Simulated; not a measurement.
Entries from a set of simulations; values are calculated unless marked as measured.

### Stretching the Ag chain started as a zigzag

The cell holds 2 atoms: 2 Ag. Its edges and angles: a = 9.000 Å, b = 7.500 Å, c = 3.556 Å, α = 90.0°, β = 90.0°, γ = 90.0°. Vacuum lies along a and b. The structure's axis is c.

```
method                           : DFT PBE, plane waves, PAW; relaxation at a fixed period (and 3 further levels or steps)
program                          : unnamed code
settings of one run              : stretch 1.3, cutoff 420 eV, 1×1×23 k-mesh, Fermi-Dirac occupations, smearing width 0.05 eV, collinear spin, starting moments 0.5 0.5 μB
cost                             : 20 runs, 14 min in all on 4 threads of Arm Neoverse V2, shared host (the runs of this entry)
notes                            : Values taken over the cell’s volume include its vacuum. The program’s warnings: seeded moment not kept.
relaxed cell length              : 2.735 Å
conductance at period × 0.88     : 2.00 G₀
conductance at period × 1.0      : 2.00 G₀
conductance at period × 1.13     : 2.00 G₀
conductance at period × 1.3      : 1.42 G₀
absolute moment at period × 0.88 : 0 μB
absolute moment at period × 1.0  : 0 μB
absolute moment at period × 1.3  : 0 μB
```

No moment survives at any length. The conductance goes from 2.00 G₀ at the shortest period to 1.42 G₀ at the longest, as band edges move through the Fermi level.

[Logs are printed without paths, hosts, clocks, repeated set-up lines and the standing remarks that a program may print on its own settings, such as how far it seeks lower states.]

[Hosts, paths, dates, database ids (printed as entryN), source tags and the programs' standing remarks are cut or masked in the printed files.]
